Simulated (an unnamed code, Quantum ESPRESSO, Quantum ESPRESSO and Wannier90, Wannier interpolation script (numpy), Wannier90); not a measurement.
# Berry curvature and Hall response of 1 ML Co on Mo(001), 1 substrate layers

Wanted: a Wannier model of 1 ML Co on Mo(001), 1 substrate layers with spin–orbit coupling, checked against the run, and its Hall response.

Calculated with Quantum ESPRESSO and Wannier90; PBE, plane waves, spinors with spin–orbit coupling; Wannier interpolation.

Report form: the programs' logs are mostly left out.

**1. Set-up**

The cell holds 2 atoms: 1 Mo and 1 Co. Cell: a = 3.147 Å, b = 3.147 Å, c = 15.369 Å, α = 90.0°, β = 90.0°, γ = 90.0°. pseudomorphic film on the measured substrate lattice, hard-sphere layer spacings, unrelaxed, 14 A of vacuum. Vacuum lies along c.

 

**2. Self-consistent run**

Anomalous and spin Hall currents need spin–orbit coupling here, so the states are spinors from the start. The run fixes the density and the energy scale for the windows of the Wannier step. With the coupling on, the direction of the moments lowers the symmetry and decides which components may be finite.

Starting order: parallel moments, majority spin along (0.00, 0.00, 1.00).

scf.in reads:

```
&control
  calculation = 'scf', prefix = 'w', outdir = './tmp', pseudo_dir = './pseudo'
/
&system
  ibrav = 0, nat = 2, ntyp = 2
  ecutwfc = 66
  occupations = 'smearing', smearing = 'fd', degauss = 0.003675
  nbnd = 55
  noncolin = .true., lspinorb = .true.
  starting_magnetization(2) = 0.176, angle1(2) = 0.0000, angle2(2) = 0.0000
/
&electrons
  conv_thr = 1e-09, mixing_beta = 0.4, mixing_mode = 'local-TF', electron_maxstep = 100
/
CELL_PARAMETERS angstrom
 3.14683000 0.00000000 0.00000000
 0.00000000 3.14683000 0.00000000
 0.00000000 0.00000000 15.36912400
ATOMIC_SPECIES
 Mo 1.0 Mo.upf
 Co 1.0 Co.upf
ATOMIC_POSITIONS crystal
 Mo 0.00000000 0.00000000 0.45545900
 Co 0.50000000 0.50000000 0.54454100
K_POINTS automatic
 7 7 1 0 0 0
```

Command:

```bash
$ OMP_NUM_THREADS=1 mpirun -n 2 pw.x -nk 2 -in scf.in > scf.out
```

Run time: 5.3 min. Hardware: 2 MPI ranks of Arm Neoverse V2, shared host.

Numbers from this step:

```yaml
fermi_energy: 0.0844 eV
magnetization: 0, 0, 2.31 μB
absolute_magnetization: 2.44 μB
```

Spin moment in the sphere by atom:

```tsv
atom	x (μB)	y (μB)	z (μB)	size
Mo1	0.00	0.00	0.42	0.42
Co2	0.00	0.00	1.61	1.61
```

The run ends ferromagnetic, in the typed pattern.

**3. States along a path**

A path that lies mostly off the mesh serves as the test of the interpolation.

bands.in reads:

```
&control
  calculation = 'bands', prefix = 'w', outdir = './tmp', pseudo_dir = './pseudo', verbosity = 'low'
/
&system
  ibrav = 0, nat = 2, ntyp = 2
  ecutwfc = 66
  occupations = 'smearing', smearing = 'fd', degauss = 0.003675
  nbnd = 55
  noncolin = .true., lspinorb = .true.
  starting_magnetization(2) = 0.176, angle1(2) = 0.0000, angle2(2) = 0.0000
/
&electrons
  conv_thr = 1e-09, mixing_beta = 0.4, mixing_mode = 'local-TF', electron_maxstep = 100, diago_full_acc = .true.
/
CELL_PARAMETERS angstrom
 3.14683000 0.00000000 0.00000000
 0.00000000 3.14683000 0.00000000
 0.00000000 0.00000000 15.36912400
ATOMIC_SPECIES
 Mo 1.0 Mo.upf
 Co 1.0 Co.upf
ATOMIC_POSITIONS crystal
 Mo 0.00000000 0.00000000 0.45545900
 Co 0.50000000 0.50000000 0.54454100
K_POINTS crystal_b
4
 0.00000000 0.00000000 0.00000000 10
 0.00000000 0.50000000 0.00000000 10
 0.50000000 0.50000000 0.00000000 10
 0.00000000 0.00000000 0.00000000 10
```

Command:

```bash
$ OMP_NUM_THREADS=1 mpirun -n 2 pw.x -nk 2 -in bands.in > bands.out
```

It took 2.9 min on 2 MPI ranks; 5.9 min of CPU time.

**4. States on the Wannier mesh**

This interface needs every point of a uniform mesh, without symmetry, and many empty states for the outer window.

nscf.in reads:

```
&control
  calculation = 'nscf', prefix = 'w', outdir = './tmp', pseudo_dir = './pseudo', verbosity = 'low'
/
&system
  ibrav = 0, nat = 2, ntyp = 2
  ecutwfc = 66
  occupations = 'smearing', smearing = 'fd', degauss = 0.003675
  nbnd = 176
  noncolin = .true., lspinorb = .true.
  starting_magnetization(2) = 0.176, angle1(2) = 0.0000, angle2(2) = 0.0000
  nosym = .true., noinv = .true.
/
&electrons
  conv_thr = 1e-09, mixing_beta = 0.4, mixing_mode = 'local-TF', electron_maxstep = 100, diago_full_acc = .true.
/
CELL_PARAMETERS angstrom
 3.14683000 0.00000000 0.00000000
 0.00000000 3.14683000 0.00000000
 0.00000000 0.00000000 15.36912400
ATOMIC_SPECIES
 Mo 1.0 Mo.upf
 Co 1.0 Co.upf
ATOMIC_POSITIONS crystal
 Mo 0.00000000 0.00000000 0.45545900
 Co 0.50000000 0.50000000 0.54454100
K_POINTS crystal
16
 0.0000000000 0.0000000000 0.0000000000 0.06250000
 0.0000000000 0.2500000000 0.0000000000 0.06250000
 0.0000000000 0.5000000000 0.0000000000 0.06250000
 ... (the rest of the uniform mesh)
```

Command:

```bash
$ OMP_NUM_THREADS=1 mpirun -n 2 pw.x -nk 2 -in nscf.in > nscf.out
```

It took 8.6 min on 2 MPI ranks.

**5. Overlaps, projections and spin matrices**

Overlaps between neighbouring points give spreads and the position operator; the spin matrices serve the spin current.

pw2wan.in reads:

```
&inputpp
  outdir = './tmp', prefix = 'w', seedname = 'w'
  write_mmn = .true., write_amn = .true., write_spn = .true., spn_formatted = .true.
/
```

Command:

```bash
$ OMP_NUM_THREADS=1 mpirun -n 2 pw2wannier90.x -in pw2wan.in > pw2wannier90.out
```

Elapsed: 51 s, on 2 MPI ranks.

**6. Subspace and localisation**

Wannier90 first disentangles the subspace, then fixes the gauge.

w.win reads:

```
num_wann = 36
num_bands = 160
exclude_bands = 1-16
dis_win_max = 33.53
dis_froz_max = 3.08
dis_num_iter = 200
dis_conv_tol = 1e-7
dis_mix_ratio = 0.8
num_iter = 200
conv_tol = 1e-6
conv_window = 4
num_print_cycles = 50
guiding_centres = true
spinors = true
spn_formatted = true
write_u_matrices = true
begin projections
f=0.000000,0.000000,0.455459:s;p;d
f=0.500000,0.500000,0.544541:s;p;d
end projections
begin unit_cell_cart
ang
 3.14683000 0.00000000 0.00000000
 0.00000000 3.14683000 0.00000000
 0.00000000 0.00000000 15.36912400
end unit_cell_cart
begin atoms_frac
Mo 0.00000000 0.00000000 0.45545900
Co 0.50000000 0.50000000 0.54454100
end atoms_frac
mp_grid = 4 4 1
begin kpoints
 0.0000000000 0.0000000000 0.0000000000
 0.0000000000 0.2500000000 0.0000000000
 0.0000000000 0.5000000000 0.0000000000
 ... (the rest of the uniform mesh)
end kpoints
```

Command:

```bash
$ OMP_NUM_THREADS=1 mpirun -n 2 wannier90.x w > wannier90.out
```

Wannier90's subspace iteration was stopped at its cap, which is common practice; the check of the interpolation is the first test of the model.

This step gave:

| Quantity | Value |
| --- | --- |
| gauge-invariant spread | 30.97 Å² |
| diagonal spread | 0.01917 Å² |
| off-diagonal spread | 6.992 Å² |
| total spread | 37.98 Å² |

**7. Check of the interpolation**

Before any sum the model is held against the path.

w.win reads:

```
(the same file with)
geninterp = true
```

Command:

```bash
$ OMP_NUM_THREADS=1 postw90.x w > geninterp.out
```

Wannier model against the run's bands. The electronic bands at the labelled points (eV, zero at the Fermi level; # counts the bands kept):

```tsv
point	#12	#13	#14	#15	#16	#17	#18	#19
Γ	-0.82	-0.76	-0.68	-0.30	0.25	0.27	0.38	0.66
halfway	-0.98	-0.69	-0.58	-0.54	-0.38	0.70	0.77	1.02
X	-0.76	-0.63	-0.32	0.15	0.34	0.44	0.79	1.18
halfway	-0.66	-0.56	-0.32	-0.14	0.36	0.51	0.56	0.68
M	-0.91	-0.19	-0.18	0.44	0.54	0.67	1.38	2.36
halfway	-0.66	-0.55	-0.51	-0.20	0.06	0.19	0.49	0.60
Γ	-0.82	-0.76	-0.68	-0.30	0.25	0.27	0.38	0.66
```

The same for DFT:

```tsv
point	#12	#13	#14	#15	#16	#17	#18	#19
Γ	-0.82	-0.76	-0.68	-0.30	0.25	0.27	0.38	0.66
X	-0.76	-0.63	-0.32	0.15	0.34	0.44	0.79	1.18
M	-0.91	-0.19	-0.18	0.44	0.54	0.67	1.38	2.36
Γ	-0.82	-0.76	-0.68	-0.30	0.25	0.27	0.38	0.66
```

This step gave:

- miss along the path near the Fermi energy, r.m.s.: 0.0095 eV
- miss along the path near the Fermi energy, largest: 0.0601 eV

**8. Hall conductivity by postw90**

postw90 sums the same curvature point by point at zero temperature, here on a coarse mesh as a check of size and sign.

w.win reads:

```
(the same file with)
berry = true
berry_task = ahc
berry_kmesh = 48 48 1
berry_curv_adpt_kmesh = 3
berry_curv_adpt_kmesh_thresh = 50
fermi_energy_min = -0.9156
fermi_energy_max = 1.0844
fermi_energy_step = 0.1
```

Command:

```bash
$ OMP_NUM_THREADS=1 mpirun -n 2 postw90.x w > ahc.out
```

T = 0 K, mesh [48, 48, 1]. The anomalous Hall conductivity, xy by shift of the Fermi energy, zero at the Fermi energy typed for the model:

```tsv
shift of the Fermi energy (eV)	anomalous Hall conductivity, xy (e²/h)
-1.000	-0.71
-0.900	-1.54
-0.800	-0.939
-0.700	-0.953
-0.600	0.112
-0.500	-0.26
-0.400	1.56
-0.300	0.201
-0.200	0.509
-0.100	-0.022
0.000	-0.316
0.100	-0.937
0.200	-0.571
0.300	-0.289
0.400	-1.08
0.500	0.031
0.600	-1.36
0.700	1.67
0.800	0.148
0.900	-0.182
1.000	-0.169
```

The scan is centred on the Fermi energy typed for the model. At zero temperature and on this coarse mesh it is a rough check: at zero shift it gives -0.316 against -0.125 from the script's dense sum, whose Fermi energy is moved by -51 meV.

**9. Sums over the zone**

The Berry curvature peaks sharply where spin–orbit coupling splits states near the Fermi energy, so the sum is repeated on finer meshes, and a temperature smooths the occupation step.

A script takes Wannier90's subspace and gauge as they are, with no iterations of its own, and reads the exact spin matrices. Pairs of states closer than 0.02 eV are damped in the spin and orbital sums (the key broadening serves the optics alone). Meshes are rounded to multiples of the Wannier mesh, and the results are averaged over the point group, which imposes its zeros and equalities. The key l_leaves_out drops the listed p shells from the orbital operator. The cell holds 15.4 Å along the normal, vacuum included. Logs give S/cm of that cell; tables and results give the sheet's conductance, and components with a current or field along the normal have no meaning. The axis is that of the majority spin, which the programs print as a positive magnetization.

berry.in reads:

```
seed = w
model = wannier90
reduce_mesh = true
fermi_energy = 0.08437
temperature = 200
threads = 2
electrons = 15
moments = 0.000 -0.000 0.421  0.000 -0.000 1.610
meshes = 52 52 1  112 112 1  168 168 1
outer_window = -5.33 33.53
frozen_window = -5.33 3.08
l_leaves_out = 2 5  # p shells of the metals
broadening = 0.05
plane = -0.5 -0.5 -0.0  1 0 0  0 1 0
plane_points = 61
node_window = 0.2
node_mesh = 14
```

Command:

```bash
$ python berry.py berry.in
```

Elapsed: 15 s, on 2 threads; peak memory 0.24 GiB; 26 s of CPU time.

Counting electrons on the dense mesh moves the Fermi energy by -51 meV from the typed one; the mesh and smearing of the self-consistent run and the miss of the model all enter. All sums of the script use the moved value.

The model follows the run's bands within 1.5 eV of the Fermi energy to 9.5 meV r.m.s. and 60 meV at worst, inside the 50 and 400 meV that were set as limits.

On the meshes from coarse to fine the Hall conductance at 200 K reads -0.129, -0.127 and -0.125 e²/h. The last step changes it by about 1 %, so at the Fermi energy the sum has settled for this model.

On the meshes from coarse to fine the spin Hall component z:xy at 200 K reads 0.031, 0.039 and 0.038 (hbar/e) e²/h. The value is small, and the last step changes it by about 0.001.

T = 200 K, mesh [168, 168, 1]. Table of anomalous Hall conductivity, xy by shift of the Fermi energy, zero at the neutral filling:

```tsv
shift of the Fermi energy (eV)	anomalous Hall conductivity, xy (e²/h)
-1.50	-0.043
-1.40	-0.342
-1.30	-1.02
-1.20	-1.79
-1.10	-1.08
-1.00	-0.039
-0.90	-0.241
-0.80	-0.996
-0.65	-0.351
-0.55	-0.407
-0.45	-1.37
-0.35	1.54
-0.25	-0.298
-0.15	0.288
-0.05	-0.027
0.00	-0.125
0.05	-0.257
0.15	-0.768
0.25	-0.368
0.35	-0.574
0.45	-0.504
0.55	0.544
0.65	-1.30
0.80	0.38
0.90	0.3
1.00	0.434
1.10	-0.973
1.20	0.391
1.30	0.482
1.40	1.45
1.50	0.57
```

T = 200 K, mesh [168, 168, 1]. Table of spin Hall conductivity, z:xy by shift of the Fermi energy, zero at the neutral filling:

```tsv
shift of the Fermi energy (eV)	spin Hall conductivity, z:xy ((hbar/e) e²/h)
-1.50	-0.042
-1.40	-0.151
-1.35	-0.104
-1.25	0.138
-1.20	0.013
-1.10	-0.257
-1.00	-0.044
-0.95	0.068
-0.85	0.101
-0.75	-0.061
-0.70	-0.279
-0.60	-0.234
-0.55	0.022
-0.45	0.375
-0.35	-0.543
-0.30	-0.095
-0.20	0.015
-0.10	0.002
-0.05	0.015
0.00	0.038
0.05	0.05
0.10	0.014
0.20	-0.082
0.30	0.336
0.35	0.479
0.45	0.021
0.55	-0.37
0.60	0.094
0.70	0.261
0.75	-0.017
0.85	0.013
0.95	-0.059
1.00	0.016
1.10	0.852
1.20	0.736
1.25	0.786
1.35	0.838
1.40	0.593
1.50	0.232
```

Sign(Ω) log10(1 + |Ω|/Å²), Ω along z of the filled states over k along [1.0, 0.0, 0.0] and k along [0.0, 1.0, 0.0].

Values, 12 rows by 16 columns, each cell a mean:
```
 0.21  0.16  0.12  0.09  0.12  0.14  0.00  0.12  0.18 -0.15 -0.06  0.07  0.10  0.09  0.15  0.23
 0.13  0.04 -0.16 -0.48  0.00 -0.15 -0.22 -0.07 -0.10 -0.27  0.01  0.08 -0.35 -0.08  0.06  0.14
 0.22 -0.12 -0.52 -0.36  0.54  0.11  0.09  0.08  0.02  0.02  0.21  0.39 -0.37 -0.57 -0.21  0.19
 0.31  0.12  0.19  0.40  0.28  0.21  0.20  0.02  0.01  0.16  0.29  0.16  0.43  0.28  0.08  0.26
 0.04 -0.10 -0.02  0.11  0.32  0.15  0.05 -0.07 -0.05  0.07  0.08  0.26  0.05 -0.12 -0.15  0.01
 0.09 -0.13 -0.06  0.11  0.13  0.11  0.01 -0.11 -0.14 -0.12 -0.09 -0.09 -0.08 -0.15  0.02  0.18
 0.03 -0.08 -0.10  0.13  0.11  0.03  0.01 -0.15 -0.19 -0.15 -0.16 -0.12 -0.06 -0.11 -0.01  0.12
 0.03 -0.02  0.05  0.15  0.16  0.02 -0.03 -0.12 -0.13 -0.06  0.02  0.12  0.07  0.02 -0.11  0.00
 0.03 -0.01  0.20  0.50  0.32  0.15  0.03 -0.03 -0.05  0.00  0.11  0.36  0.53  0.28 -0.05 -0.03
 0.18 -0.07 -0.38 -0.29  0.67  0.08  0.04  0.05 -0.01 -0.03  0.14  0.51 -0.10 -0.52 -0.22  0.12
 0.15  0.08 -0.05 -0.37  0.19 -0.01 -0.22 -0.06 -0.08 -0.22  0.16  0.25 -0.25  0.02  0.10  0.16
 0.20  0.15  0.14  0.17  0.21  0.20  0.04  0.17  0.22 -0.13  0.01  0.15  0.14  0.10  0.15  0.21
```
Columns: k along [1.0, 0.0, 0.0] from -0.5 to 0.5; rows upwards: k along [0.0, 1.0, 0.0] from -0.5 to 0.5.

**10. Spin Hall conductivity by postw90**

postw90 gives one component by its own formula, as a check of size and sign.

w.win reads:

```
(the same file with)
berry = true
berry_task = shc
shc_method = qiao
berry_kmesh = 48 48 1
shc_alpha = 1
shc_beta = 2
shc_gamma = 3
kubo_adpt_smr = false
kubo_smr_fixed_en_width = 0.02
fermi_energy_min = -0.9156
fermi_energy_max = 1.0844
fermi_energy_step = 0.1
```

Command:

```bash
$ OMP_NUM_THREADS=1 mpirun -n 2 postw90.x w > shc.out
```

T = 0 K, mesh [48, 48, 1]. Table of spin Hall conductivity, z:xy by shift of the Fermi energy, zero at the Fermi energy typed for the model:

```tsv
shift of the Fermi energy (eV)	spin Hall conductivity, z:xy ((hbar/e) e²/h)
-1.000	0.089
-0.900	0.106
-0.800	-0.034
-0.700	-0.388
-0.600	-0.137
-0.500	0.35
-0.400	-0.714
-0.300	0.063
-0.200	0.09
-0.100	0.031
0.000	0.061
0.100	-0.052
0.200	0.303
0.300	0.426
0.400	0.553
0.500	-0.05
0.600	0.571
0.700	-0.075
0.800	0.048
0.900	0.117
1.000	0.519
```

The scan is centred on the Fermi energy typed for the model. At zero temperature and on this coarse mesh it is a rough check: at zero shift it gives 0.061 against 0.038 from the script's dense sum, whose Fermi energy is moved by -51 meV.

**11. By hand**

The log gives -31.5 S/cm for a cell 15.37 Å high. A sheet's conductance is that value times the height: -31.5 S/cm × 15.37×10⁻⁸ cm = -0.484×10⁻⁵ S. One quantum is e²/h = 3.874×10⁻⁵ S, so the sheet carries -0.125 e²/h, whatever the vacuum.

**12. Results**

| Item | Value |
| --- | --- |
| state | ferromagnetic |
| anomalous Hall conductivity at 200 K, σ_xy | -0.125 e²/h |
| anomalous Nernst conductivity at 200 K | 0.42 nA/K, in doubt |
| spin Hall conductivity z:xy (spin:current,field) at 200 K | 0.038 (hbar/e) e²/h |
| Wannier functions | 36, miss along the path 9.5 meV r.m.s. near the Fermi energy |

In words: At 200 K the intrinsic Hall conductivity of the sheet is -0.125 e²/h. The spin Hall conductivity z:xy is 0.038 (hbar/e) e²/h. In doubt: the Nernst value (not checked against a second model). A shift of the Fermi energy by ±0.1 eV moves the largest component between -0.485 and 0.102 e²/h, so doping, disorder or another functional can change it much. The curvature on the map reaches about 30 Å². In the results only the spin Hall component with the spin along the moments is given; where spin–orbit splittings are small, it also hangs on the damping of close pairs (0.02 eV here). Only the intrinsic part is computed; wherever there are carriers, scattering adds side-jump and skew parts of either sign. The typed magnetic state was kept; it was not shown to be the lowest, and a real sample may order otherwise. The atoms were not relaxed.

[Logs and program files are shortened in this print: banners, set-up blocks, solver, clock and traceback lines can be left out without a mark of their own.]

[Logs are printed without paths, hosts, clocks, repeated set-up lines and the standing remarks that a program may print on its own settings, such as how far it seeks lower states.]

[Hosts, paths, dates, database ids (printed as entryN), source tags and the programs' standing remarks are cut or masked in the printed files.]

[Where a cell is said to come from a database of computed structures, the database is the Materials Project.]

[Lattice constants of own cells that a recipe calls measured were typed without a cited source.]

[This study's Quantum ESPRESSO runs used version 7.5.]
